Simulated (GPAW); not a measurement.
# 1T-CdBrI monolayer: dipole along the normal against field, fitted and tested on a withheld row

System: 1T-CdBrI monolayer, 1 I, 1 Cd and 1 Br in the cell. Cell as run: a = 4.205, b = 4.205, c = 19.270 Å, angles 90.0, 90.0, 120.0°, 3 atoms. From the study “Screening of a field by 1T-CdBrI monolayer”.

Method: GPAW, PAW setups; layer in a repeated cell with vacuum, relaxation of atoms and in-plane cell; induced dipole against applied field (GPAW 26.7.0). Settings shared by all rows: cutoff 400 eV. The levels nearest the Fermi level on the mesh lie 2.56 eV apart, so the slab is gapped there: the smearing puts the Fermi level inside the gap, and from either face the ionisation energy is the work function plus 1.6 eV. Both are Kohn-Sham levels on the mesh, and semilocal gaps are too small, so the affinity tends to come out too large and the ionisation energy too small. The relaxation of atoms and cell ran in a fully periodic cell without the dipole layer, so the atoms of this polar layer felt a small spurious field. The layer's cell and atoms come from the relaxation; spin-orbit coupling and temperature are left out.

Computed values, one withheld:

```
field (V/Å)  dipole along the normal (e·Å)
       -0.2                              ?
       -0.1                        -0.0687
      -0.05                        -0.0476
          0                        -0.0266
       0.05                        -0.0056
        0.1                         0.0155
        0.2                         0.0575
        0.3                         0.0997
```

Choose a law, fit it, and give the withheld dipole along the normal (field = -0.2 V/Å).

**Law.** In a weak field the induced dipole is proportional to the field, so the points should lie on a straight line whose intercept is the permanent dipole. In symbols, p = c0 + c1 F, with dipole along the normal in e·Å.

**Fit.** Least squares on 7 rows: the means are 0.0714286 for F and 0.00345714 for the value; the sums about the means are Sxx = 0.119286 and Sxy = 0.0502014. So c1 = Sxy/Sxx = 0.42085 and c0 = 0.00345714 − c1 × 0.0714286 = -0.026604.

```
field (V/Å)  computed       fit  computed − fit
       -0.1   -0.0687  -0.06869        -0.00001
      -0.05   -0.0476  -0.04765         0.00005
          0   -0.0266  -0.02660         0.00000
       0.05   -0.0056  -0.00556        -0.00004
        0.1    0.0155   0.01548         0.00002
        0.2    0.0575   0.05757        -0.00007
        0.3    0.0997   0.09965         0.00005
```

The slope, 0.421 e Å²/V, is the response of the cell; times 14.40 eV Å it is a polarisability volume α of 6.06 Å³. Over the cell's area of 15.32 Å², 4πα/A = 4.97 Å, which in a slab model is d (1 − 1/ε).

**Prediction.** At field = -0.2 V/Å the law predicts -0.11077 e·Å. The computed value is -0.1107 e·Å, within one unit of its last digit of the prediction. The row lies beyond the fitted rows, so this is an extrapolation. The miss is of the size of the rounding of the printed values.

Wall times in the study that this comes from, which may hold more runs than are used here (GPAW, whole script, PBE, CdIBr, 3 atoms, k-mesh 9×9, cutoff 400 eV): 8 runs, 21 to 58 s each, on 1 thread of Arm Neoverse V1, shared host.

[Logs are printed without paths, hosts, clocks, repeated set-up lines and the standing remarks that a program may print on its own settings, such as how far it seeks lower states.]

[Hosts, paths, dates, database ids (printed as entryN), source tags and the programs' standing remarks are cut or masked in the printed files.]
